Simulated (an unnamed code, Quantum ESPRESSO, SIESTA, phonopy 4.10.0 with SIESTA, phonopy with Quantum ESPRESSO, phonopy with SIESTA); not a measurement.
# K3SF (Pm-3m): what a setting does to phonons from forces, part 3 of 3

Which setting is enough for the force constants of K3SF (Pm-3m)?

Quantum ESPRESSO 7.5; DFT LDA, scalar-relativistic, plane waves, JTH PAW pseudopotentials (first level; the others are named where they enter).

So far, highest optical zone-centre mode (no LO-TO term) (cm⁻¹): step 5 (from forces to phonons, Quantum ESPRESSO LDA (own cell)) 270; step 7 (force constants by phonopy, shift 0.02 Å) 319; step 10 (from forces to phonons, shift 0.001 Å) 320; step 13 (from forces to phonons, shift 0.005 Å) 319; step 16 (from forces to phonons, shift 0.05 Å) 320.

The structure was built from a prototype and need not be the compound's stable phase.

### Step 19. Force constants by phonopy, shift 0.1 Å

Level of this step: DFT LDA, numerical atomic orbitals (TZP), PseudoDojo norm-conserving pseudopotentials converted to PSML (phonopy 4.10.0 with SIESTA).

phonons.py reads:

```python
import numpy as np
import phonopy

ph = phonopy.load('phonopy_disp.yaml', produce_fc=False, is_nac=False)
f = np.load('forces.npy')
ph.forces = f - f.mean(axis=1, keepdims=True)
ph.produce_force_constants()
ph.symmetrize_force_constants()
ph.run_qpoints([[0, 0, 0]])
print('THz', np.round(ph.qpoints.frequencies[0], 3))
ph.set_irreps([0, 0, 0], degeneracy_tolerance=0.05)
ph.show_irreps()
```

Started as:

```bash
> python phonons.py
```

Log:

```text
THz [-3.154 -3.154 -3.154 -2.58  -2.58  -2.58   0.     0.     0.     3.214
  3.214  3.214  9.643  9.643  9.643]

-------------------------------
  Irreducible representations
-------------------------------
q-point: [0. 0. 0.]
Point group: m-3m
Point group at q-point: m-3m

Original rotation matrices:

     1         2         3         4         5         6
 --------  --------  --------  --------  --------  --------
  1  0  0  -1  0  0   0 -1  0   0  1  0  -1  0  0   1  0  0
  0  1  0   0 -1  0   1  0  0  -1  0  0   0 -1  0   0  1  0
  0  0  1   0  0 -1   0  0  1   0  0 -1   0  0  1   0  0 -1

     7         8         9        10        11        12
 --------  --------  --------  --------  --------  --------
[...]
13        14        15        16        17        18
 --------  --------  --------  --------  --------  --------
[...]
37        38        39        40        41        42
[...]
43        44        45        46        47        48
[...]
Transformation matrix:

 1.000  0.000  0.000
 0.000  1.000  0.000
[...]
C2        sgd       C3        S6        C4        S4
[...]
C3        S6        C2        sgd       C3        S6
[...]
C4        S4        C3        S6        C4        S4
[...]
C3        S6        C2        sgd       C3        S6
 --------  --------  --------  --------  --------  --------
[...]
C2        sgd       C3        S6        C4        S4
 --------  --------  --------  --------  --------  --------
[...]
0  0 -1   0  0  1   0  0 -1   0  0  1   0  0 -1   0  0  1
  0 -1  0   0  1  0  -1  0  0   1  0  0   0  1  0   0 -1  0

Character table:

  1 (  -3.154): T1u
    ( 3,   0.0) ( 3, 180.0) ( 1,   0.0) ( 1, 180.0) ( 1, 180.0) ( 1,   0.0)
    ( 1,   0.0) ( 1, 180.0) ( 1, 180.0) ( 1,   0.0) ( 1, 180.0) ( 1,   0.0)
    ( 1, 180.0) ( 1,   0.0) ( 1, 180.0) ( 1,   0.0) ( 0,   0.0) ( 0,   0.0)
[...]
4 (  -2.580): T2u
[...]
7 (  -0.000): T1u
[...]
10 (   3.214): T1u
[...]
13 (   9.643): T1u
[...]
( 0,   0.0) ( 0,   0.0) ( 1, 180.0) ( 1,   0.0) ( 0,   0.0) ( 0,   0.0)
    ( 1, 180.0) ( 1,   0.0) ( 0,   0.0) ( 0,   0.0) ( 1,   0.0) ( 1, 180.0)
```

The highest optical mode goes from 270 cm⁻¹ in the first run to 322 cm⁻¹ in the same cell.

### Step 20. Side by side: Quantum ESPRESSO LDA JTH PAW 50 (own cell) and SIESTA LDA TZP, shift 0.1 A

Numbers from this step:

| Property | Result |
| --- | --- |
| root-mean-square difference | 30.8 cm⁻¹ |
| largest difference | 51.69 cm⁻¹ |

Optical modes, paired by symmetry label. Frequencies side by side, by row:

```
q (reciprocal lattice)  mode  Quantum ESPRESSO LDA JTH PAW 50 (own cell) (cm⁻¹)  SIESTA LDA TZP, shift 0.1 A (cm⁻¹)
                 0 0 0     1                                             -108.8                              -105.2
                 0 0 0     2                                             -108.8                              -105.2
                 0 0 0     3                                             -108.8                              -105.2
                 0 0 0     4                                             -53.42                              -86.07
                 0 0 0     5                                             -53.42                              -86.07
                 0 0 0     6                                             -53.42                              -86.07
                 0 0 0    10                                              100.6                               107.2
                 0 0 0    11                                              100.6                               107.2
                 0 0 0    12                                              100.6                               107.2
                 0 0 0    13                                                270                               321.7
                 0 0 0    14                                                270                               321.7
                 0 0 0    15                                                270                               321.7
```

The largest difference on the solved modes is 51.7 cm⁻¹, 19 % of the first level's highest frequency, on a mode that goes from 270 to 322 cm⁻¹.

### Step 21. Forces on displaced atoms, shift 0.2 Å

forces.py reads:

```python
import os
import numpy as np
from ase.io import read, write
from ase.units import Rydberg
from ase.calculators.siesta import Siesta
from ase.calculators.siesta.parameters import Species
from glob import glob

def calculator(label):
    return Siesta(label='siesta', directory=label, command='mpirun -n 4 siesta < PREFIX.fdf > PREFIX.out', xc='PW92', basis_set='TZP',
                  energy_shift=0.002 * Rydberg, mesh_cutoff=800 * Rydberg, spin='non-polarized', pseudo_path=os.path.abspath('pseudo'), symlink_pseudos=True,
                  species=[Species(symbol=e, basis_set='TZP', pseudopotential=e + '.psml') for e in ['F', 'S', 'K']],
                  fdf_arguments={'kgrid.MonkhorstPack': ['4 0 0 0.0', '0 4 0 0.0', '0 0 4 0.0'], 'SCF.DM.Tolerance': 1e-6, 'MaxSCFIterations': 200, 'SCF.MustConverge': True,
                                 'ElectronicTemperature': '0.01 eV', 'SCF.Mixer.Weight': 0.2, 'SCF.Mixer.History': 8, 'Diag.ParallelOverK': True,
                                 'Grid.CellSampling': ['0.5 0.5 0.0', '0.5 0.0 0.5', '0.0 0.5 0.5']})

forces = []
for name in sorted(glob('POSCAR-*')):
    atoms = read(name, format='vasp')
    atoms.calc = calculator(name.replace('POSCAR', 'disp'))
    forces.append(atoms.get_forces())
    print(name, 'energy', round(atoms.get_potential_energy(), 6), 'eV  largest force', round(float(abs(forces[-1]).max()), 5), 'eV/A', flush=True)
np.save('forces.npy', np.array(forces))
```

POSCAR reads:

```
F  S  K 
 1.0000000000000000
     5.7706613999999963    0.0000000000000000    0.0000000000000000
     0.0000000000000000    5.7706613999999963    0.0000000000000000
     0.0000000000000000    0.0000000000000000    5.7706613999999963
 F   S   K  
   1   1   3
Direct
  0.0000000000000000  0.0000000000000000  0.0000000000000000
  0.5000000000000000  0.5000000000000000  0.5000000000000000
  0.5000000000000000  0.5000000000000000  0.0000000000000000
  0.5000000000000000  0.0000000000000000  0.5000000000000000
  0.0000000000000000  0.5000000000000000  0.5000000000000000
```

displace.py reads:

```python
import phonopy
from phonopy.interface.calculator import read_crystal_structure, write_supercells_with_displacements

cell, info = read_crystal_structure('POSCAR', interface_mode='vasp')
ph = phonopy.Phonopy(cell, supercell_matrix=[1, 1, 1], primitive_matrix='P')
ph.generate_displacements(distance=0.2)
write_supercells_with_displacements('vasp', ph.supercell, ph.supercells_with_displacements)
ph.save('phonopy_disp.yaml')
print(len(ph.supercells_with_displacements), 'displaced supercells of', len(ph.supercell), 'atoms')
```

Started as:

```bash
> python displace.py
> python forces.py
```

Log:

```text
POSCAR-001 energy -3414.688848 eV  largest force 0.10493 eV/A
POSCAR-002 energy -3414.548507 eV  largest force 1.3879 eV/A
POSCAR-003 energy -3414.609121 eV  largest force 1.11981 eV/A
```

The largest force components lie between 0.10 and 1.4 eV/Å.

### Step 22. Force constants by phonopy, shift 0.2 Å

phonons.py is that of step 19.

Started as:

```bash
> python phonons.py
```

Log:

```text
THz [-3.17  -3.17  -3.17  -2.54  -2.54  -2.54  -0.     0.     0.     3.213
  3.213  3.213  9.834  9.834  9.834]

-------------------------------
  Irreducible representations
-------------------------------
q-point: [0. 0. 0.]
Point group: m-3m
Point group at q-point: m-3m

Original rotation matrices:

     1         2         3         4         5         6
 --------  --------  --------  --------  --------  --------
  1  0  0  -1  0  0   0 -1  0   0  1  0  -1  0  0   1  0  0
  0  1  0   0 -1  0   1  0  0  -1  0  0   0 -1  0   0  1  0
  0  0  1   0  0 -1   0  0  1   0  0 -1   0  0  1   0  0 -1

     7         8         9        10        11        12
 --------  --------  --------  --------  --------  --------
[...]
13        14        15        16        17        18
 --------  --------  --------  --------  --------  --------
[...]
37        38        39        40        41        42
[...]
43        44        45        46        47        48
[...]
Transformation matrix:

 1.000  0.000  0.000
 0.000  1.000  0.000
[...]
C2        sgd       C3        S6        C4        S4
[...]
C3        S6        C2        sgd       C3        S6
[...]
C4        S4        C3        S6        C4        S4
[...]
C3        S6        C2        sgd       C3        S6
 --------  --------  --------  --------  --------  --------
[...]
C2        sgd       C3        S6        C4        S4
 --------  --------  --------  --------  --------  --------
[...]
0  0 -1   0  0  1   0  0 -1   0  0  1   0  0 -1   0  0  1
  0 -1  0   0  1  0  -1  0  0   1  0  0   0  1  0   0 -1  0

Character table:

  1 (  -3.170): T1u
    ( 3,   0.0) ( 3, 180.0) ( 1,   0.0) ( 1, 180.0) ( 1, 180.0) ( 1,   0.0)
    ( 1,   0.0) ( 1, 180.0) ( 1, 180.0) ( 1,   0.0) ( 1, 180.0) ( 1,   0.0)
    ( 1, 180.0) ( 1,   0.0) ( 1, 180.0) ( 1,   0.0) ( 0,   0.0) ( 0,   0.0)
[...]
4 (  -2.540): T2u
[...]
7 (  -0.000): T1u
[...]
10 (   3.213): T1u
[...]
13 (   9.834): T1u
[...]
( 0,   0.0) ( 0,   0.0) ( 1, 180.0) ( 1,   0.0) ( 0,   0.0) ( 0,   0.0)
    ( 1, 180.0) ( 1,   0.0) ( 0,   0.0) ( 0,   0.0) ( 1,   0.0) ( 1, 180.0)
```

The highest optical mode goes from 270 cm⁻¹ in the first run to 328 cm⁻¹ in the same cell.

### Step 23. Side by side: Quantum ESPRESSO LDA JTH PAW 50 (own cell) and SIESTA LDA TZP, shift 0.2 A

Numbers from this step:

```yaml
root_mean_square_difference: 33.18 cm⁻¹
largest_difference: 58.06 cm⁻¹
```

Optical modes, paired by symmetry label. Frequencies side by side, by row:

| q (reciprocal lattice) | mode | Quantum ESPRESSO LDA JTH PAW 50 (own cell) (cm⁻¹) | SIESTA LDA TZP, shift 0.2 A (cm⁻¹) |
| --- | --- | --- | --- |
| 0 0 0 | 1 | -108.8 | -105.8 |
| 0 0 0 | 2 | -108.8 | -105.8 |
| 0 0 0 | 3 | -108.8 | -105.8 |
| 0 0 0 | 4 | -53.42 | -84.72 |
| 0 0 0 | 5 | -53.42 | -84.72 |
| 0 0 0 | 6 | -53.42 | -84.72 |
| 0 0 0 | 10 | 100.6 | 107.2 |
| 0 0 0 | 11 | 100.6 | 107.2 |
| 0 0 0 | 12 | 100.6 | 107.2 |
| 0 0 0 | 13 | 270 | 328 |
| 0 0 0 | 14 | 270 | 328 |
| 0 0 0 | 15 | 270 | 328 |

The largest difference on the solved modes is 58.1 cm⁻¹, 22 % of the first level's highest frequency, on a mode that goes from 270 to 328 cm⁻¹.

### Step 24. All levels side by side

Results are set side by side.

Optical modes at the zone centre, no LO-TO term. Levels:

| level | volume (Å³/atom) | highest (cm⁻¹) | median (cm⁻¹) | lowest optical (cm⁻¹) | imaginary modes |
| --- | --- | --- | --- | --- | --- |
| Quantum ESPRESSO LDA JTH PAW 50 (own cell) | 38.43 | 270 | 23.6 | -108.8 | 6 |
| SIESTA LDA TZP, shift 0.02 A | 38.43 | 319.4 | 9.4 | -107.6 | 6 |
| SIESTA LDA TZP, shift 0.001 A | 38.43 | 319.6 | 9.3 | -107.9 | 6 |
| SIESTA LDA TZP, shift 0.005 A | 38.43 | 319.2 | 8.9 | -108.2 | 6 |
| SIESTA LDA TZP, shift 0.05 A | 38.43 | 320.1 | 10.2 | -105.3 | 6 |
| SIESTA LDA TZP, shift 0.1 A | 38.43 | 321.7 | 10.6 | -105.2 | 6 |
| SIESTA LDA TZP, shift 0.2 A | 38.43 | 328 | 11.2 | -105.8 | 6 |

The highest mode spans 270.0 to 328.0 cm⁻¹ over the rows.

### Step 25. Summary of results

```yaml
space_group_after_relaxation: Pm-3m
highest_and_lowest_optical_mode_quantum_espresso_lda_jth_paw_50_own_cell: 270 and -109 cm⁻¹
highest_and_lowest_optical_mode_siesta_lda_tzp_shift_0p02_a: 319 and -108 cm⁻¹
highest_and_lowest_optical_mode_siesta_lda_tzp_shift_0p001_a: 320 and -108 cm⁻¹
highest_and_lowest_optical_mode_siesta_lda_tzp_shift_0p005_a: 319 and -108 cm⁻¹
highest_and_lowest_optical_mode_siesta_lda_tzp_shift_0p05_a: 320 and -105 cm⁻¹
highest_and_lowest_optical_mode_siesta_lda_tzp_shift_0p1_a: 322 and -105 cm⁻¹
highest_and_lowest_optical_mode_siesta_lda_tzp_shift_0p2_a: 328 and -106 cm⁻¹
highest_optical_zone_centre_mode_no_lo_to_term_first_level: 270.0 cm⁻¹
```

What this shows: Beside shift 0.02 A, shift 0.001 A, shift 0.005 A, shift 0.05 A and shift 0.1 A hold all modes within the tolerance of 3 cm⁻¹, while shift 0.2 A moves one by 8.6 cm⁻¹. Against the plane-wave reference shift 0.02 A misses by 11 % of its highest frequency (root mean square), an offset that the series doesn't resolve (program, basis, potentials). With Quantum ESPRESSO LDA the optical modes of K3SF at the zone centre run from 109i to 270 cm⁻¹, so the structure is a saddle point at this level. Without the LO-TO term the highest polar mode is the transverse one. Every level has imaginary modes at the zone centre, so this structure is a saddle point. All members share one cell. Only the limit of small shifts gives harmonic frequencies; anharmonic terms grow as the square of the shift, soonest in soft modes. Linewidths and thermal expansion are left out. The unnamed code's run uses PAW files made for PBE under another functional. The structure is a hypothetical one, built on a prototype.

[Host names and launcher messages were left out of these logs when they were recorded.]

[Logs are printed without paths, hosts, clocks, repeated set-up lines and the standing remarks that a program may print on its own settings, such as how far it seeks lower states.]

[Hosts, paths, dates, database ids (printed as entryN), source tags and the programs' standing remarks are cut or masked in the printed files.]
